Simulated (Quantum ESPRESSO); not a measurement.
**How cutoff, mesh and threshold together moves the magnetism of MnGa4**

Wanted: the cheapest choice of cutoff, mesh and threshold together that holds the magnetic results of MnGa4.

Method: LDA; plane waves with GBRV 1.5 LDA potentials, no spin-orbit coupling (settings of the first rung), in Quantum ESPRESSO 7.5.

## Step 1: The starting structure

The structure is cubic, space group Im-3m (No. 229). The conventional cell has a = 5.544 Å, b = 5.544 Å, c = 5.544 Å, α = 90.00°, β = 90.00°, γ = 90.00°. Nearest to Mn lie 8 Ga at 2.40 Å. Ga has 2 Mn at 2.40 Å nearest. Farther neighbours are not listed.

The cell comes from Materials Project 2023-11-01, a database of computed structures, and need not be the stable phase.

## Step 2: Rung 1, start ferro +

pw.in

```
&CONTROL
  calculation = 'scf'
  prefix = 'pwscf'
  outdir = './tmp'
  pseudo_dir = './pseudo'
  disk_io = 'nowf'
/
&SYSTEM
  ibrav = 0
  nat = 5
  ntyp = 2
  ecutwfc = 22
  ecutrho = 154
  nbnd = 59
  occupations = 'smearing'
  smearing = 'fd'
  degauss = 0.00999582
  nspin = 2
  starting_magnetization(1) = 0.2333
  starting_magnetization(2) = 0
/
&ELECTRONS
  conv_thr = 5d-06
  electron_maxstep = 150
  mixing_beta = 0.3
/
ATOMIC_SPECIES
Mn     54.9380 mn_lda_v1.5.uspp.F.UPF
Ga     69.7230 ga_lda_v1.4.uspp.F.UPF
CELL_PARAMETERS bohr
  -5.2380645517    5.2380645517    5.2380645517
   5.2380645517   -5.2380645517    5.2380645517
   5.2380645517    5.2380645517   -5.2380645517
ATOMIC_POSITIONS crystal
Mn      0.0000000000    0.0000000000    0.0000000000
Ga      0.0000000000    0.0000000000    0.5000000000
Ga      0.0000000000    0.5000000000    0.0000000000
Ga      0.5000000000    0.0000000000    0.0000000000
Ga      0.5000000000    0.5000000000    0.5000000000
K_POINTS automatic
4 4 4 0 0 0
```

The run is started by

```console
$ OMP_NUM_THREADS=1 mpirun -n 4 pw.x -nk 4 -in pw.in > pw.out
```

What it wrote:

```text
Program PWSCF v.7.5 starts

     Message from routine setup:
     using ibrav=0 with symmetry is DISCOURAGED, use correct ibrav instead

     K-points division:     npool     =       4
     Subspace diagonalization in iterative solution of the eigenvalue problem:

     bravais-lattice index     =            0
     lattice parameter (alat)  =       9.0726  a.u.
     unit-cell volume          =     574.8738 (a.u.)^3
     number of atoms/cell      =            5
     number of atomic types    =            2
     number of electrons       =        91.00
     number of Kohn-Sham states=           59
     kinetic-energy cutoff     =      22.0000  Ry
     charge density cutoff     =     154.0000  Ry
     scf convergence threshold =      5.0E-06
     mixing beta               =       0.3000
     number of iterations used =            8  plain     mixing
     Exchange-correlation=  SLA  PZ   NOGX NOGC
                           (   1   1   0   0   0   0   0)

     celldm(1)=   9.072594  celldm(2)=   0.000000  celldm(3)=   0.000000
     celldm(4)=   0.000000  celldm(5)=   0.000000  celldm(6)=   0.000000

     crystal axes: (cart. coord. in units of alat)
               a(1) = (  -0.577350   0.577350   0.577350 )
               a(2) = (   0.577350  -0.577350   0.577350 )
               a(3) = (   0.577350   0.577350  -0.577350 )

     reciprocal axes: (cart. coord. in units 2 pi/alat)
               b(1) = ( -0.000000  0.866025  0.866025 )
               b(2) = (  0.866025 -0.000000  0.866025 )
               b(3) = (  0.866025  0.866025  0.000000 )

     PseudoPot. # 1 for Mn read from file:
     mn_lda_v1.5.uspp.F.UPF
     Pseudo is Ultrasoft + core correction, Zval = 15.0

     PseudoPot. # 2 for Ga read from file:
     ga_lda_v1.4.uspp.F.UPF
     Pseudo is Ultrasoft + core correction, Zval = 19.0

     atomic species   valence    mass     pseudopotential
     Mn               15.00    54.93800     Mn( 1.00)
     Ga               19.00    69.72300     Ga( 1.00)

     Starting magnetic structure
     atomic species   magnetization
     Mn              0.233
     Ga              0.000

     48 Sym. Ops., with inversion, found

   Cartesian axes

     site n.     atom                  positions (alat units)
         1        Mn     tau(   1) = (   0.0000000   0.0000000   0.0000000  )
         2        Ga     tau(   2) = (   0.2886751   0.2886751  -0.2886751  )
         3        Ga     tau(   3) = (   0.2886751  -0.2886751   0.2886751  )
         4        Ga     tau(   4) = (  -0.2886751   0.2886751   0.2886751  )
         5        Ga     tau(   5) = (   0.2886751   0.2886751   0.2886751  )

     number of k points=     8  Fermi-Dirac smearing, width (Ry)=  0.0100
                       cart. coord. in units 2pi/alat
        k(    1) = (   0.0000000   0.0000000   0.0000000), wk =   0.0156250
        k(    2) = (   0.2165064   0.2165064   0.0000000), wk =   0.1875000
        k(    3) = (  -0.4330127  -0.4330127   0.0000000), wk =   0.0937500
        k(    4) = (   0.4330127   0.2165064   0.2165064), wk =   0.3750000
        k(    5) = (   0.4330127   0.4330127   0.4330127), wk =   0.0312500
        k(    6) = (   0.0000000   0.0000000   0.4330127), wk =   0.0937500
        k(    7) = (  -0.8660254  -0.2165064  -0.2165064), wk =   0.1875000
        k(    8) = (  -0.8660254  -0.8660254  -0.8660254), wk =   0.0156250

     Dense  grid:    18605 G-vectors     FFT dimensions: (  36,  36,  36)

     Smooth grid:     8007 G-vectors     FFT dimensions: (  27,  27,  27)

     Check: negative core charge=   -0.000023
     Generating pointlists ...
     new r_m :   0.2062 (alat units)  1.8712 (a.u.) for type    1
     new r_m :   0.2062 (alat units)  1.8712 (a.u.) for type    2

     Initial potential from superposition of free atoms

     starting charge      86.4999, renormalised to      91.0000
     Starting wfcs are   61 randomized atomic wfcs

     Self-consistent Calculation

     iteration #  1     ecut=    22.00 Ry     beta= 0.30
     Davidson diagonalization with overlap
     ethr =  1.00E-02,  avg # of iterations =  4.6

     total energy              =   -1860.72225552 Ry
     estimated scf accuracy    <      35.60014165 Ry

     total magnetization       =     1.55 Bohr mag/cell
     absolute magnetization    =     2.08 Bohr mag/cell

     iteration #  2     ecut=    22.00 Ry     beta= 0.30
     Davidson diagonalization with overlap
     ethr =  1.00E-02,  avg # of iterations =  2.1

     total energy              =   -1868.87983408 Ry
     estimated scf accuracy    <       1.67667531 Ry

     total magnetization       =     0.98 Bohr mag/cell
     absolute magnetization    =     1.75 Bohr mag/cell

     [... further iterations left out ...]

     iteration # 13     ecut=    22.00 Ry     beta= 0.30
     Davidson diagonalization with overlap
     ethr =  1.55E-07,  avg # of iterations =  1.4

     total energy              =   -1869.39974540 Ry
     estimated scf accuracy    <       0.00003484 Ry

     total magnetization       =     0.50 Bohr mag/cell
     absolute magnetization    =     0.59 Bohr mag/cell

     iteration # 14     ecut=    22.00 Ry     beta= 0.30
     Davidson diagonalization with overlap
     ethr =  3.83E-08,  avg # of iterations =  3.1

     Magnetic moment per site  (integrated on atomic sphere of radius R)
     atom   1 (R=0.206)  charge= 13.3355  magn=  0.3506
     atom   2 (R=0.206)  charge= 17.0064  magn= -0.0023
     atom   3 (R=0.206)  charge= 17.0064  magn= -0.0023
     atom   4 (R=0.206)  charge= 17.0064  magn= -0.0023
     atom   5 (R=0.206)  charge= 17.0064  magn= -0.0023

     End of self-consistent calculation

     [... lines left out ...]
     the Fermi energy is    12.0484 ev

!    total energy              =   -1869.40013891 Ry
     estimated scf accuracy    <       0.00000267 Ry
     smearing contrib. (-TS)   =      -0.01427557 Ry
     internal energy E=F+TS    =   -1869.38586333 Ry

     The total energy is F=E-TS. E is the sum of the following terms:
     one-electron contribution =   -1482.32713408 Ry
     hartree contribution      =     776.95246319 Ry
     xc contribution           =    -216.41408335 Ry
     ewald contribution        =    -947.59710909 Ry

     total magnetization       =     0.37 Bohr mag/cell
     absolute magnetization    =     0.44 Bohr mag/cell

     convergence has been achieved in  14 iterations

=------------------------------------------------------------------------------=
   JOB DONE.
=------------------------------------------------------------------------------=
```

The job ended after 14 s (4 MPI ranks of Intel Xeon Platinum 8259CL at 2.50GHz (Skylake/Cascade Lake), shared host; peak memory 0.32 GiB; 56 s of CPU time).

Spin moment in the atom's sphere by atom:

```tsv
atom	spin moment in the atom's sphere (μB)
Mn1	0.351
Ga2	-0.002
Ga3	-0.002
Ga4	-0.002
Ga5	-0.002
```

Numbers from this step:

```yaml
magnetization: 0.373 μB
final_state: ferromagnetic
```

## Step 3: Rung 1, start antiferro q=(1/2,1/2,1/2) +-

The wavevector q is in fractions of the reciprocal vectors of the crystal's primitive cell, as the cells of these inputs are built from it; moments change sign between cells as cos(2π q·R).

pw.in

```
&CONTROL
  calculation = 'scf'
  prefix = 'pwscf'
  outdir = './tmp'
  pseudo_dir = './pseudo'
  disk_io = 'nowf'
/
&SYSTEM
  ibrav = 0
  nat = 10
  ntyp = 3
  ecutwfc = 22
  ecutrho = 154
  nbnd = 110
  occupations = 'smearing'
  smearing = 'fd'
  degauss = 0.00999582
  nspin = 2
  starting_magnetization(1) = 0.2333
  starting_magnetization(2) = -0.2333
  starting_magnetization(3) = 0
/
&ELECTRONS
  conv_thr = 1d-05
  electron_maxstep = 150
  mixing_beta = 0.3
/
ATOMIC_SPECIES
Mn1    54.9380 mn_lda_v1.5.uspp.F.UPF
Mn2    54.9380 mn_lda_v1.5.uspp.F.UPF
Ga     69.7230 ga_lda_v1.4.uspp.F.UPF
CELL_PARAMETERS bohr
 -10.4761291034   10.4761291034   10.4761291034
   0.0000000000    0.0000000000   10.4761291034
   0.0000000000   10.4761291034    0.0000000000
ATOMIC_POSITIONS crystal
Mn1     0.0000000000    0.0000000000    0.0000000000
Mn2     0.5000000000    0.0000000000    0.0000000000
Ga      0.7500000000    0.0000000000    0.5000000000
Ga      0.2500000000    0.0000000000    0.5000000000
Ga      0.7500000000    0.5000000000    0.0000000000
Ga      0.2500000000    0.5000000000    0.0000000000
Ga      0.2500000000    0.0000000000    0.0000000000
Ga      0.7500000000    0.0000000000    0.0000000000
Ga      0.7500000000    0.5000000000    0.5000000000
Ga      0.2500000000    0.5000000000    0.5000000000
K_POINTS automatic
2 4 4 0 0 0
```

What it wrote:

```text
     [... lines left out ...]
Program PWSCF v.7.5 starts
     [... lines left out ...]
     number of atoms/cell      =           10
     [... lines left out ...]
     number of electrons       =       182.00
     number of Kohn-Sham states=          110
     kinetic-energy cutoff     =      22.0000  Ry
     charge density cutoff     =     154.0000  Ry
     scf convergence threshold =      1.0E-05
     [... lines left out ...]
     48 Sym. Ops., with inversion, found
     [... lines left out ...]
     number of k points=     6  Fermi-Dirac smearing, width (Ry)=  0.0100
     [... lines left out ...]
     iteration # 13     ecut=    22.00 Ry     beta= 0.30
     [... lines left out ...]
     Magnetic moment per site  (integrated on atomic sphere of radius R)
     atom   1 (R=0.103)  charge= 13.3309  magn=  0.8632
     atom   2 (R=0.103)  charge= 13.3313  magn= -0.8624
     atom   3 (R=0.103)  charge= 17.0050  magn= -0.0000
     atom   4 (R=0.103)  charge= 17.0050  magn= -0.0000
     atom   5 (R=0.103)  charge= 17.0050  magn= -0.0000
     atom   6 (R=0.103)  charge= 17.0050  magn= -0.0000
     atom   7 (R=0.103)  charge= 17.0056  magn= -0.0000
     atom   8 (R=0.103)  charge= 17.0056  magn= -0.0000
     atom   9 (R=0.103)  charge= 17.0047  magn= -0.0000
     atom  10 (R=0.103)  charge= 17.0047  magn= -0.0000
     [... lines left out ...]
     the Fermi energy is    12.0185 ev
!    total energy              =   -3738.80182554 Ry
     estimated scf accuracy    <       0.00000725 Ry
     smearing contrib. (-TS)   =      -0.02266226 Ry
     [... lines left out ...]
     total magnetization       =     0.00 Bohr mag/cell
     absolute magnetization    =     2.13 Bohr mag/cell
     convergence has been achieved in  13 iterations
```

Elapsed: 45 s, on 4 MPI ranks; peak memory 0.5 GiB; 3 min of CPU time.

Spin moment in the atom's sphere by atom:

```tsv
atom	spin moment in the atom's sphere (μB)
Mn1	0.863
Mn2	-0.862
Ga3	0.000
Ga4	0.000
Ga5	0.000
Ga6	0.000
Ga7	0.000
Ga8	0.000
Ga9	0.000
Ga10	0.000
```

Read from the output:

```yaml
magnetization: 0 μB
final_state: antiferromagnetic
```

## Step 4: Rung 2, start ferro +

pw.in

```
&CONTROL
  calculation = 'scf'
  prefix = 'pwscf'
  outdir = './tmp'
  pseudo_dir = './pseudo'
  disk_io = 'nowf'
/
&SYSTEM
  ibrav = 0
  nat = 5
  ntyp = 2
  ecutwfc = 30
  ecutrho = 210
  nbnd = 59
  occupations = 'smearing'
  smearing = 'fd'
  degauss = 0.00999582
  nspin = 2
  starting_magnetization(1) = 0.2333
  starting_magnetization(2) = 0
/
&ELECTRONS
  conv_thr = 5d-07
  electron_maxstep = 150
  mixing_beta = 0.3
/
ATOMIC_SPECIES
Mn     54.9380 mn_lda_v1.5.uspp.F.UPF
Ga     69.7230 ga_lda_v1.4.uspp.F.UPF
CELL_PARAMETERS bohr
  -5.2380645517    5.2380645517    5.2380645517
   5.2380645517   -5.2380645517    5.2380645517
   5.2380645517    5.2380645517   -5.2380645517
ATOMIC_POSITIONS crystal
Mn      0.0000000000    0.0000000000    0.0000000000
Ga      0.0000000000    0.0000000000    0.5000000000
Ga      0.0000000000    0.5000000000    0.0000000000
Ga      0.5000000000    0.0000000000    0.0000000000
Ga      0.5000000000    0.5000000000    0.5000000000
K_POINTS automatic
6 6 6 0 0 0
```

What it wrote:

```text
     [... lines left out ...]
Program PWSCF v.7.5 starts
     [... lines left out ...]
     number of atoms/cell      =            5
     [... lines left out ...]
     number of electrons       =        91.00
     number of Kohn-Sham states=           59
     kinetic-energy cutoff     =      30.0000  Ry
     charge density cutoff     =     210.0000  Ry
     scf convergence threshold =      5.0E-07
     [... lines left out ...]
     48 Sym. Ops., with inversion, found
     [... lines left out ...]
     number of k points=    16  Fermi-Dirac smearing, width (Ry)=  0.0100
     [... lines left out ...]
     iteration # 16     ecut=    30.00 Ry     beta= 0.30
     [... lines left out ...]
     Magnetic moment per site  (integrated on atomic sphere of radius R)
     atom   1 (R=0.206)  charge= 13.2889  magn= -0.0303
     atom   2 (R=0.206)  charge= 16.9830  magn=  0.0006
     atom   3 (R=0.206)  charge= 16.9830  magn=  0.0006
     atom   4 (R=0.206)  charge= 16.9830  magn=  0.0006
     atom   5 (R=0.206)  charge= 16.9830  magn=  0.0006
     [... lines left out ...]
     the Fermi energy is    12.1231 ev
!    total energy              =   -1871.12004786 Ry
     estimated scf accuracy    <       0.00000037 Ry
     smearing contrib. (-TS)   =      -0.01186990 Ry
     [... lines left out ...]
     total magnetization       =    -0.03 Bohr mag/cell
     absolute magnetization    =     0.04 Bohr mag/cell
     convergence has been achieved in  16 iterations
```

Elapsed: 33 s, on 4 MPI ranks; peak memory 0.43 GiB.

Numbers from this step:

```yaml
magnetization: -0.027 μB
final_state: non-magnetic
largest_moment: 0.03028 μB
```

## Step 5: Rung 2, start antiferro q=(1/2,1/2,1/2) +-

pw.in

```
&CONTROL
  calculation = 'scf'
  prefix = 'pwscf'
  outdir = './tmp'
  pseudo_dir = './pseudo'
  disk_io = 'nowf'
/
&SYSTEM
  ibrav = 0
  nat = 10
  ntyp = 3
  ecutwfc = 30
  ecutrho = 210
  nbnd = 110
  occupations = 'smearing'
  smearing = 'fd'
  degauss = 0.00999582
  nspin = 2
  starting_magnetization(1) = 0.2333
  starting_magnetization(2) = -0.2333
  starting_magnetization(3) = 0
/
&ELECTRONS
  conv_thr = 1d-06
  electron_maxstep = 150
  mixing_beta = 0.3
/
ATOMIC_SPECIES
Mn1    54.9380 mn_lda_v1.5.uspp.F.UPF
Mn2    54.9380 mn_lda_v1.5.uspp.F.UPF
Ga     69.7230 ga_lda_v1.4.uspp.F.UPF
CELL_PARAMETERS bohr
 -10.4761291034   10.4761291034   10.4761291034
   0.0000000000    0.0000000000   10.4761291034
   0.0000000000   10.4761291034    0.0000000000
ATOMIC_POSITIONS crystal
Mn1     0.0000000000    0.0000000000    0.0000000000
Mn2     0.5000000000    0.0000000000    0.0000000000
Ga      0.7500000000    0.0000000000    0.5000000000
Ga      0.2500000000    0.0000000000    0.5000000000
Ga      0.7500000000    0.5000000000    0.0000000000
Ga      0.2500000000    0.5000000000    0.0000000000
Ga      0.2500000000    0.0000000000    0.0000000000
Ga      0.7500000000    0.0000000000    0.0000000000
Ga      0.7500000000    0.5000000000    0.5000000000
Ga      0.2500000000    0.5000000000    0.5000000000
K_POINTS automatic
3 6 6 0 0 0
```

What it wrote:

```text
     [... lines left out ...]
Program PWSCF v.7.5 starts
     [... lines left out ...]
     number of atoms/cell      =           10
     [... lines left out ...]
     number of electrons       =       182.00
     number of Kohn-Sham states=          110
     kinetic-energy cutoff     =      30.0000  Ry
     charge density cutoff     =     210.0000  Ry
     scf convergence threshold =      1.0E-06
     [... lines left out ...]
     48 Sym. Ops., with inversion, found
     [... lines left out ...]
     number of k points=    10  Fermi-Dirac smearing, width (Ry)=  0.0100
     [... lines left out ...]
     iteration # 20     ecut=    30.00 Ry     beta= 0.30
     [... lines left out ...]
     Magnetic moment per site  (integrated on atomic sphere of radius R)
     atom   1 (R=0.103)  charge= 13.2860  magn=  0.4922
     atom   2 (R=0.103)  charge= 13.2863  magn= -0.4915
     atom   3 (R=0.103)  charge= 16.9826  magn= -0.0000
     atom   4 (R=0.103)  charge= 16.9826  magn= -0.0000
     atom   5 (R=0.103)  charge= 16.9826  magn= -0.0000
     atom   6 (R=0.103)  charge= 16.9826  magn= -0.0000
     atom   7 (R=0.103)  charge= 16.9827  magn= -0.0000
     atom   8 (R=0.103)  charge= 16.9827  magn= -0.0000
     atom   9 (R=0.103)  charge= 16.9828  magn= -0.0000
     atom  10 (R=0.103)  charge= 16.9828  magn= -0.0000
     [... lines left out ...]
     the Fermi energy is    12.1208 ev
!    total energy              =   -3742.24024446 Ry
     estimated scf accuracy    <       0.00000045 Ry
     smearing contrib. (-TS)   =      -0.02187529 Ry
     [... lines left out ...]
     total magnetization       =     0.00 Bohr mag/cell
     absolute magnetization    =     1.23 Bohr mag/cell
     convergence has been achieved in  20 iterations
```

Run time: 3.4 min. Hardware: 4 MPI ranks; peak memory 0.73 GiB; 13 min of CPU time.

This step gave:

```yaml
magnetization: 0 μB
final_state: antiferromagnetic
largest_moment: 0.4922 μB
```

## Step 6: Rung 3, start ferro +

pw.in

```
&CONTROL
  calculation = 'scf'
  prefix = 'pwscf'
  outdir = './tmp'
  pseudo_dir = './pseudo'
  disk_io = 'nowf'
/
&SYSTEM
  ibrav = 0
  nat = 5
  ntyp = 2
  ecutwfc = 40
  ecutrho = 280
  nbnd = 59
  occupations = 'smearing'
  smearing = 'fd'
  degauss = 0.00999582
  nspin = 2
  starting_magnetization(1) = 0.2333
  starting_magnetization(2) = 0
/
&ELECTRONS
  conv_thr = 1d-08
  electron_maxstep = 150
  mixing_beta = 0.3
/
ATOMIC_SPECIES
Mn     54.9380 mn_lda_v1.5.uspp.F.UPF
Ga     69.7230 ga_lda_v1.4.uspp.F.UPF
CELL_PARAMETERS bohr
  -5.2380645517    5.2380645517    5.2380645517
   5.2380645517   -5.2380645517    5.2380645517
   5.2380645517    5.2380645517   -5.2380645517
ATOMIC_POSITIONS crystal
Mn      0.0000000000    0.0000000000    0.0000000000
Ga      0.0000000000    0.0000000000    0.5000000000
Ga      0.0000000000    0.5000000000    0.0000000000
Ga      0.5000000000    0.0000000000    0.0000000000
Ga      0.5000000000    0.5000000000    0.5000000000
K_POINTS automatic
8 8 8 0 0 0
```

What it wrote:

```text
     [... lines left out ...]
Program PWSCF v.7.5 starts
     [... lines left out ...]
     number of atoms/cell      =            5
     [... lines left out ...]
     number of electrons       =        91.00
     number of Kohn-Sham states=           59
     kinetic-energy cutoff     =      40.0000  Ry
     charge density cutoff     =     280.0000  Ry
     scf convergence threshold =      1.0E-08
     [... lines left out ...]
     48 Sym. Ops., with inversion, found
     [... lines left out ...]
     number of k points=    29  Fermi-Dirac smearing, width (Ry)=  0.0100
     [... lines left out ...]
     iteration # 20     ecut=    40.00 Ry     beta= 0.30
     [... lines left out ...]
     Magnetic moment per site  (integrated on atomic sphere of radius R)
     atom   1 (R=0.206)  charge= 13.2847  magn=  0.0039
     atom   2 (R=0.206)  charge= 16.9818  magn= -0.0001
     atom   3 (R=0.206)  charge= 16.9818  magn= -0.0001
     atom   4 (R=0.206)  charge= 16.9818  magn= -0.0001
     atom   5 (R=0.206)  charge= 16.9818  magn= -0.0001
     [... lines left out ...]
     the Fermi energy is    12.1203 ev
!    total energy              =   -1871.16148209 Ry
     estimated scf accuracy    <          4.8E-09 Ry
     smearing contrib. (-TS)   =      -0.01271132 Ry
     [... lines left out ...]
     total magnetization       =     0.00 Bohr mag/cell
     absolute magnetization    =     0.00 Bohr mag/cell
     convergence has been achieved in  20 iterations
```

Elapsed: 2.5 min, on 4 MPI ranks; peak memory 0.6 GiB.

Numbers from this step:

```yaml
magnetization: 0 μB
final_state: non-magnetic
largest_moment: 0 μB
```

[end of part 1 of 2]

[Logs and program files are shortened in this print: banners, set-up blocks, solver, clock and traceback lines can be left out without a mark of their own.]

[Logs are printed without paths, hosts, clocks, repeated set-up lines and the standing remarks that a program may print on its own settings, such as how far it seeks lower states.]

[Hosts, paths, dates, database ids (printed as entryN), source tags and the programs' standing remarks are cut or masked in the printed files.]

[Where a cell is said to come from a database of computed structures, the database is the Materials Project.]
